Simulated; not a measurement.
# A AlN/MgO heterostructure: alignment and tunnelling, part 3 of 5

Wanted: offsets, T(E) and decay with thickness for AlN/MgO. The lead is AlN rock salt(001) and the layer set into it MgO rock salt(001), on a common net of side 2.942 Å (+2.2 % and -2.1 % against typed lattice constants near PBE's). Layer spacings come from each crystal relaxed along the normal on that net, and the joins take the mean spacing. The first steps treat the bulk crystals alone. r2SCAN has lattice constants of its own, so the true strain differs.

r2SCAN DFT, plane waves, PAW files (the session's first sound run).

So far, slowest decay in the lead, at its filling level (Å⁻¹): step 6 (transmission through the layer, stack AlN 9 / MgO 1 …) 0.374.

## (7) T(E) of the stack, stack AlN 9 / MgO 2, barrier thickness 4.16 Å

Level of this step: r2SCAN DFT, plane waves, PAW files; ballistic transmission by layer matching, the first crystal as both leads.

System of this step: AlN (9) / MgO (2). The cell holds 22 atoms: 9 N, 9 Al, 2 O and 2 Mg. Cell: a = 2.942 Å, b = 2.942 Å, c = 22.109 Å, α = 86.2°, β = 86.2°, γ = 90.0°. Regions: 0: AlN, 18 atoms (9 N and 9 Al); 1: MgO, 4 atoms (2 O and 2 Mg). The structure's axis is c.

A thicker layer on the same net, with the same lead.

input.yaml

```yaml
crystal:
  lattice:
    - [2.942, 0.0, 0.0]
    - [0.0, 2.942, 0.0]
    - [1.471, 1.471, 22.011075405]
  atoms:
    - { symbol: "N", position: [0.0, 0.0, 0.0] }
    - { symbol: Al, position: [0.5, 0.5, 0.0] }
    - { symbol: "N", position: [0.4551267897, 0.4551267897, 0.0897464206] }
    - { symbol: Al, position: [-0.0448732103, -0.0448732103, 0.0897464206] }
    - { symbol: "N", position: [-0.0897464206, -0.0897464206, 0.1794928413] }
    - { symbol: Al, position: [0.4102535794, 0.4102535794, 0.1794928413] }
    - { symbol: "N", position: [0.365380369, 0.365380369, 0.2692392619] }
    - { symbol: Al, position: [-0.134619631, -0.134619631, 0.2692392619] }
    - { symbol: "N", position: [-0.1794928413, -0.1794928413, 0.3589856826] }
    - { symbol: Al, position: [0.3205071587, 0.3205071587, 0.3589856826] }
    - { symbol: "N", position: [0.2756339484, 0.2756339484, 0.4487321032] }
    - { symbol: Al, position: [-0.2243660516, -0.2243660516, 0.4487321032] }
    - { symbol: "N", position: [-0.2692392619, -0.2692392619, 0.5384785238] }
    - { symbol: Al, position: [0.2307607381, 0.2307607381, 0.5384785238] }
    - { symbol: "N", position: [0.1858875278, 0.1858875278, 0.6282249445] }
    - { symbol: Al, position: [-0.3141124722, -0.3141124722, 0.6282249445] }
    - { symbol: "N", position: [-0.3589856826, -0.3589856826, 0.7179713651] }
    - { symbol: Al, position: [0.1410143174, 0.1410143174, 0.7179713651] }
    - { symbol: O, position: [0.0945424355, 0.0945424355, 0.810915129] }
    - { symbol: Mg, position: [-0.4054575645, -0.4054575645, 0.810915129] }
    - { symbol: O, position: [-0.4535281181, -0.4535281181, 0.9070562361] }
    - { symbol: Mg, position: [0.0464718819, 0.0464718819, 0.9070562361] }
kpoints:
  mp_grid: { grid: [8, 8, 1] }
scf:
  occupations: { method: fixed }
  max_iter: 120
hamiltonian:
  xc: r2scan
output:
  eigenvalues: true
  transmission:
    leads: [[8, 10]]
    kpoints: [[0.0, 0.0]]
    e_range: [-1.5, 6.8]
    de: 0.1
  write_potential: true
  write_density: true
  volumetric_format: npy
  elf: true
```

Started as:

```bash
$ dft run input.yaml --threads 4 --pin off --max-ram 8192MiB --backend cpu --events-out ev --progress --plain --runs-dir out
```

Numbers of over 12 decimals in the logs are rounded to 6 here.

The program printed:

```text
Warning: crystal.symmetry: narrowed to the stabiliser of the k-point mesh — unitary ops 16 → 4; excluded 12 operations that carry a point of the 8×8×1 mesh (shift [0, 0, 0]) off the mesh (the run samples exactly the mesh kpoints.mp_grid names, as under crystal.symmetry.detect: false, and its converged state has the mesh's symmetry, not the crystal's; ε∞, the Born charges and the force constants of a linear response (`dielectric:` by the response, `phonons.method: dfpt`) are averaged over those of the crystal's operations that the state keeps within a tolerance, where `mesh_tensors`, `unaveraged_element` or `gamma_mean_max_change_ev_ang2` stands beside them; [rest of the remark cut]
[...]
Crystal: 22 atoms, lattice volume = 190.514 Å³
Basis set: ecut = 500 eV, 4861 PW (Γ), exchange–correlation on 96×96×648 points (64 copies of the dense FFT grid, shifted against one another)
Bands: 74, of which v1, the nominal top of the filled ones, is band 52 counted from 1 (51 counted from 0)
Symmetry: 4 space group operations
k-points: 21 of 64
[...]
SCF iter   1: F=—  HF=-13347.950370 eV  |F-HF|=—  |Δ(HF+E_count)|=         —  Δρ=8.05e-3  dr2=1.26e-1  dr2_τ=1.51e0  ethr=1.77e-3  ⟨swp⟩=5.8  Hψ=5762  notcnv=0  defer=396
[...]
SCF iter   7: F=-13349.247323 eV  HF=-13349.247323 eV  |F-HF|=3.69e-9  |Δ(HF+E_count)|=   2.90e-7  Δρ=7.76e-6  dr2=8.13e-8  dr2_τ=1.57e-8  ethr=9.62e-11  ⟨swp⟩=21.6  Hψ=13479  notcnv=0
SCF 1 converged in 7 iterations: F = -13349.247323 eV  dr2 = 8.13e-8
[...]
transmission: 3 of 30 steps passed
transmission: 11 of 30 steps passed
[...]
transmission: 30 of 30 steps passed
SCF converged after 7 iterations
Free energy (F): -13349.247323 eV
[...]
Internal energy: -13349.247323 eV  (E = F + TS)
E sigma→0 (E₀):  -13349.247323 eV
Fermi energy:    10.600602 eV
[...]
--- Band table (eV; the first three rows and the last of 21) ---
  k-point 0: bands = [... 48 lower, 10.3132, 10.3132, 10.6006, 10.6006, 15.2069, 15.6485, 16.0727, 16.4013, ... 18 higher]
  k-point 1: bands = [... 48 lower, 10.1730, 10.1948, 10.2791, 10.5384, 15.6907, 16.0961, 16.4711, 17.1024, ... 18 higher]
  k-point 2: bands = [... 48 lower, 9.8398, 9.8666, 10.1417, 10.3232, 16.4409, 16.8737, 17.1363, 17.5349, ... 18 higher]
  k-point 20: bands = [... 48 lower, 7.8409, 7.8770, 8.0291, 8.0603, 15.8172, 16.0307, 16.1910, 16.7984, ... 18 higher]
--- Transmission ---
  basis      : 89 plane waves across, 30 finite elements along
  points     : 1, as listed
[...]
channels       : 0.000000e0 a spin
[...]
slowest decay  : 0.3721 /Å at (0.0000, 0.0000)
  junction   : crystal 0 to crystal 0, 8.19 to 28.23 Å
    transmission   : 0.000000e0 a spin
[...]
```

Run time: 12 s. Hardware: 4 threads of Arm Neoverse V2, shared host; peak memory 1.2 GiB.

Numbers from this step:

```
free energy       : -13349.2473 eV
gap on the k-mesh : 4.606 eV
```

One spin. Transmission, mean over the listed wavevectors against energy, zero at the highest filled level on the SCF mesh:

energy (eV), transmission, mean over the listed wavevectors and a bar:
```
    -1.50       0.32 #########
    -1.20       0.25 #######
    -0.90       0.18 #####
    -0.60       0.09 ##
    -0.40       0.03 #
    -0.10       0.00 
     0.00       0.00 
     0.20       0.00 
     0.50       0.00 
     0.80       0.00 
     1.10       0.00 
     1.40       0.00 
     1.60       0.00 
     1.90       0.00 
     2.20       0.00 
     2.50       0.00 
     2.80       0.00 
     3.10       0.00 
     3.40       0.00 
     3.70       0.00 
     3.90       0.00 
     4.20       0.00 
     4.50       0.00 
     4.80       0.00 
     5.10       0.01 
     5.40       0.04 #
     5.70       0.23 ######
     5.90       0.84 #######################
     6.20       0.98 ###########################
     6.50       1.04 ############################
     6.80       1.10 ##############################
```

ELF in the ca plane at fractional y = 0.046, with atoms of N and O and Mg within 0.2 Å of it. It is the smooth field of the valence electrons, not physical close to the nuclei.

Ten even steps from '0' (0.01) to '9' (0.82), each cell a mean:
```
00379997324532478622698631222159999503441598
11379997311112578731244212443114776200100489
63258996224422478731122112443100121000000146
86226873258962368622576312443101221000000012
87312321479984234325899741232126775100000134
86311211589996200038999972000269998401210379
85225752379985210038988982000489779604441599
42258984258963245326999972000389779614242596
```
Columns run along c (16.0 Å, from fractional 0.28 to 1.00 of the cell), rows up along a (2.9 Å). Atoms in or near the plane, at fractional coordinates: O at (0.81, 0.09), Mg at (0.91, 0.05).

Electrostatic potential energy in the ca plane at fractional y = 0.046, with atoms of N and O and Mg within 0.2 Å of it. With pseudopotentials it is smooth inside the atoms' cores, unlike the true potential.

Ten even steps from '0' (-16 eV) to '9' (12 eV), each cell a mean:
```
01754654760038634358966998656899888999899974
57974435883169643358965898545799999998889998
99997668998899865579988998656899999998789999
99999999998899998899877899878998778999899998
99999999998789999999755689978996445898689965
89997679998899999999754589856985334784028744
15974346998899977799876789978985334783007745
01754654772169743479988999888997545897348744
```
Columns run along c (16.0 Å, from fractional 0.00 to 0.72 of the cell; values clipped at the 3rd and 97th percentile), rows up along a (2.9 Å). Atoms in or near the plane, at fractional coordinates: N at (0.00, 0.00).

Valence density in the ca plane at fractional y = 0.046, with atoms of N and O and Mg within 0.2 Å of it. It is the smooth field of the valence electrons, not physical close to the nuclei.

Ten even steps from '0' (0.1 e/Å³) to '9' (3.4 e/Å³), each cell a mean:
```
85200000136741000000133100000000110001110000
32100000024531000000133100000000110000000000
10000000001210000000122100000000110000000000
00000000000000001000001000011000000000100000
00000000000000001100000000122100000001221000
21000000000000001100000000232100000013642000
63100000012210000000000000122100000014762100
96200000125531000000111100011000000012431000
```
Columns run along c (16.0 Å, from fractional 0.00 to 0.72 of the cell), rows up along a (2.9 Å). Atoms in or near the plane, at fractional coordinates: N at (0.00, 0.00).

At the listed wavevectors the lead's channels close after +0.00 eV and open again at +4.90 eV (grid energies). At +5.10 eV, 0.2 eV over the upper of these grid energies, the mean transmission is 0.0098, and at -0.20 eV it is 0.0028. In the worse lead the potential repeats within 0.1 meV, which the program lets pass.

## (8) Transmission through the layer, stack AlN 9 / MgO 4, barrier thickness 8.39 Å

System of this step: AlN (9) / MgO (4). The cell holds 26 atoms: 9 N, 9 Al, 4 O and 4 Mg. Its edges and angles: a = 2.942 Å, b = 2.942 Å, c = 26.326 Å, α = 86.8°, β = 86.8°, γ = 90.0°. Regions: 0: AlN, 18 atoms (9 N and 9 Al); 1: MgO, 8 atoms (4 O and 4 Mg). The structure's axis is c.

A thicker layer on the same net, with the same lead.

input.yaml

```yaml
crystal:
  lattice:
    - [2.942, 0.0, 0.0]
    - [0.0, 2.942, 0.0]
    - [1.471, 1.471, 26.2434137216]
  atoms:
    - { symbol: "N", position: [0.0, 0.0, 0.0] }
    - { symbol: Al, position: [0.5, 0.5, 0.0] }
    - { symbol: "N", position: [0.4623636, 0.4623636, 0.0752728] }
    - { symbol: Al, position: [-0.0376364, -0.0376364, 0.0752728] }
    - { symbol: "N", position: [-0.0752728, -0.0752728, 0.1505456] }
    - { symbol: Al, position: [0.4247272, 0.4247272, 0.1505456] }
    - { symbol: "N", position: [0.3870908, 0.3870908, 0.2258184] }
    - { symbol: Al, position: [-0.1129092, -0.1129092, 0.2258184] }
    - { symbol: "N", position: [-0.1505456, -0.1505456, 0.3010911999] }
    - { symbol: Al, position: [0.3494544, 0.3494544, 0.3010911999] }
    - { symbol: "N", position: [0.311818, 0.311818, 0.3763639999] }
    - { symbol: Al, position: [-0.188182, -0.188182, 0.3763639999] }
    - { symbol: "N", position: [-0.2258184, -0.2258184, 0.4516367999] }
    - { symbol: Al, position: [0.2741816, 0.2741816, 0.4516367999] }
    - { symbol: "N", position: [0.2365452, 0.2365452, 0.5269095999] }
    - { symbol: Al, position: [-0.2634548, -0.2634548, 0.5269095999] }
    - { symbol: "N", position: [-0.3010911999, -0.3010911999, 0.6021823999] }
    - { symbol: Al, position: [0.1989088001, 0.1989088001, 0.6021823999] }
    - { symbol: O, position: [0.15993155, 0.15993155, 0.6801368999] }
    - { symbol: Mg, position: [-0.34006845, -0.34006845, 0.6801368999] }
    - { symbol: O, position: [-0.38038655, -0.38038655, 0.7607730999] }
    - { symbol: Mg, position: [0.11961345, 0.11961345, 0.7607730999] }
    - { symbol: O, position: [0.07929535, 0.07929535, 0.8414093] }
    - { symbol: Mg, position: [-0.42070465, -0.42070465, 0.8414093] }
    - { symbol: O, position: [-0.46102275, -0.46102275, 0.9220455] }
    - { symbol: Mg, position: [0.03897725, 0.03897725, 0.9220455] }
kpoints:
  mp_grid: { grid: [8, 8, 1] }
scf:
  occupations: { method: fixed }
  max_iter: 120
hamiltonian:
  xc: r2scan
output:
  eigenvalues: true
  transmission:
    leads: [[8, 10]]
    kpoints: [[0.0, 0.0]]
    e_range: [-1.5, 6.8]
    de: 0.1
  write_potential: true
  write_density: true
  volumetric_format: npy
```

The program printed:

```text
[...]
Crystal: 26 atoms, lattice volume = 227.146 Å³
Basis set: ecut = 500 eV, 5755 PW (Γ), exchange–correlation on 96×96×768 points (64 copies of the dense FFT grid, shifted against one another)
Bands: 94, of which v1, the nominal top of the filled ones, is band 68 counted from 1 (67 counted from 0)
Symmetry: 4 space group operations
k-points: 21 of 64
[...]
k-point 20: bands = [... 64 lower, 7.8593, 7.8949, 8.0567, 8.0602, 15.8291, 16.0405, 16.2048, 16.8065, ... 22 higher]
--- Transmission ---
  basis      : 89 plane waves across, 37 finite elements along
  points     : 1, as listed
[...]
channels       : 0.000000e0 a spin
[...]
slowest decay  : 0.3613 /Å at (0.0000, 0.0000)
  junction   : crystal 0 to crystal 0, 8.19 to 32.46 Å
    transmission   : 0.000000e0 a spin
[...]
[key lines of the parts left out:]
SCF converged after 7 iterations
Free energy (F): -18345.907346 eV
Fermi energy:    10.613418 eV
```

It took 18 s on 4 threads; peak memory 1.5 GiB.

At the listed wavevectors the lead's channels close after +0.00 eV and open again at +4.90 eV (grid energies). At +5.10 eV, 0.2 eV over the upper of these grid energies, the mean transmission is 0.11, and at -0.20 eV it is 1.8e-6. In the worse lead the potential repeats within 0.1 meV, which the program lets pass.

## (9) Transmission through the layer, stack AlN 9 / MgO 5, barrier thickness 10.51 Å

System of this step: AlN (9) / MgO (5). The cell holds 28 atoms: 9 N, 9 Al, 5 O and 5 Mg. Its edges and angles: a = 2.942 Å, b = 2.942 Å, c = 28.360 Å, α = 90.0°, β = 90.0°, γ = 90.0°. Regions: 0: AlN, 18 atoms (9 N and 9 Al); 1: MgO, 10 atoms (5 O and 5 Mg). The structure's axis is c.

A thicker layer on the same net, with the same lead.

input.yaml

```yaml
crystal:
  lattice:
    - [2.942, 0.0, 0.0]
    - [0.0, 2.942, 0.0]
    - [0.0, 0.0, 28.35958288]
  atoms:
    - { symbol: "N", position: [0.0, 0.0, 0.0] }
    - { symbol: Al, position: [0.5, 0.5, 0.0] }
    - { symbol: "N", position: [0.5, 0.5, 0.0696560045] }
    - { symbol: Al, position: [0.0, 0.0, 0.0696560045] }
    - { symbol: "N", position: [0.0, 0.0, 0.139312009] }
    - { symbol: Al, position: [0.5, 0.5, 0.139312009] }
    - { symbol: "N", position: [0.5, 0.5, 0.2089680134] }
    - { symbol: Al, position: [0.0, 0.0, 0.2089680134] }
    - { symbol: "N", position: [0.0, 0.0, 0.2786240179] }
    - { symbol: Al, position: [0.5, 0.5, 0.2786240179] }
    - { symbol: "N", position: [0.5, 0.5, 0.3482800224] }
    - { symbol: Al, position: [0.0, 0.0, 0.3482800224] }
    - { symbol: "N", position: [0.0, 0.0, 0.4179360269] }
    - { symbol: Al, position: [0.5, 0.5, 0.4179360269] }
    - { symbol: "N", position: [0.5, 0.5, 0.4875920313] }
    - { symbol: Al, position: [0.0, 0.0, 0.4875920313] }
    - { symbol: "N", position: [0.0, 0.0, 0.5572480358] }
    - { symbol: Al, position: [0.5, 0.5, 0.5572480358] }
    - { symbol: O, position: [0.5, 0.5, 0.629385634] }
    - { symbol: Mg, position: [0.0, 0.0, 0.629385634] }
    - { symbol: O, position: [0.0, 0.0, 0.704004826] }
    - { symbol: Mg, position: [0.5, 0.5, 0.704004826] }
    - { symbol: O, position: [0.5, 0.5, 0.7786240179] }
    - { symbol: Mg, position: [0.0, 0.0, 0.7786240179] }
    - { symbol: O, position: [0.0, 0.0, 0.8532432098] }
    - { symbol: Mg, position: [0.5, 0.5, 0.8532432098] }
    - { symbol: O, position: [0.5, 0.5, 0.9278624018] }
    - { symbol: Mg, position: [0.0, 0.0, 0.9278624018] }
kpoints:
  mp_grid: { grid: [8, 8, 1] }
scf:
  occupations: { method: fixed }
  max_iter: 120
hamiltonian:
  xc: r2scan
output:
  eigenvalues: true
  transmission:
    leads: [[8, 10]]
    kpoints: [[0.0, 0.0]]
    e_range: [-1.5, 6.8]
    de: 0.1
  write_potential: true
  write_density: true
  volumetric_format: npy
```

The program printed:

```text
[...]
Crystal: 28 atoms, lattice volume = 245.463 Å³
Basis set: ecut = 500 eV, 6223 PW (Γ), exchange–correlation on 96×96×864 points (64 copies of the dense FFT grid, shifted against one another)
Bands: 104, of which v1, the nominal top of the filled ones, is band 76 counted from 1 (75 counted from 0)
Symmetry: 16 space group operations
[...]
k-points: 15 of 64
[...]
k-point 14: bands = [... 72 lower, 7.8641, 7.9012, 8.0644, 8.0644, 15.8324, 16.0499, 16.2099, 16.8076, ... 24 higher]
--- Transmission ---
  basis      : 89 plane waves across, 40 finite elements along
  points     : 1, as listed
[...]
channels       : 0.000000e0 a spin
[...]
slowest decay  : 0.3576 /Å at (0.0000, 0.0000)
  junction   : crystal 0 to crystal 0, 8.19 to 34.58 Å
    transmission   : 0.000000e0 a spin
[...]
[key lines of the parts left out:]
SCF converged after 8 iterations
Free energy (F): -20844.237755 eV
Fermi energy:    10.618712 eV
```

Elapsed: 15 s, on 4 threads; peak memory 1.6 GiB.

One spin. The transmission, mean over the listed wavevectors by energy, zero at the highest filled level on the SCF mesh:

```tsv
energy (eV)	transmission, mean over the listed wavevectors
-1.50	0.00687
-1.20	0.00391
-0.90	0.00205
-0.60	8.2e-4
-0.40	2.2e-4
-0.10	2.8e-8
0.00	1.3e-8
0.20	0
0.50	0
0.80	0
1.10	0
1.40	0
1.60	0
1.90	0
2.20	0
2.50	0
2.80	0
3.10	0
3.40	0
3.70	0
3.90	0
4.20	0
4.50	0
4.80	0
5.10	0.00361
5.40	0.0192
5.70	0.747
5.90	0.323
6.20	0.950
6.40	0.999
6.50	0.984
6.80	0.913
```

At the listed wavevectors the lead's channels close after +0.00 eV and open again at +4.90 eV (grid energies). At +5.10 eV, 0.2 eV over the upper of these grid energies, the mean transmission is 0.0036, and at -0.20 eV it is 4.6e-8. In the worse lead the potential repeats within 0.1 meV, which the program lets pass.

[end of part 3 of 5]

[Logs are printed without paths, hosts, clocks, repeated set-up lines and the standing remarks that a program may print on its own settings, such as how far it seeks lower states.]

[Hosts, paths, dates, database ids (printed as entryN), source tags and the programs' standing remarks are cut or masked in the printed files.]
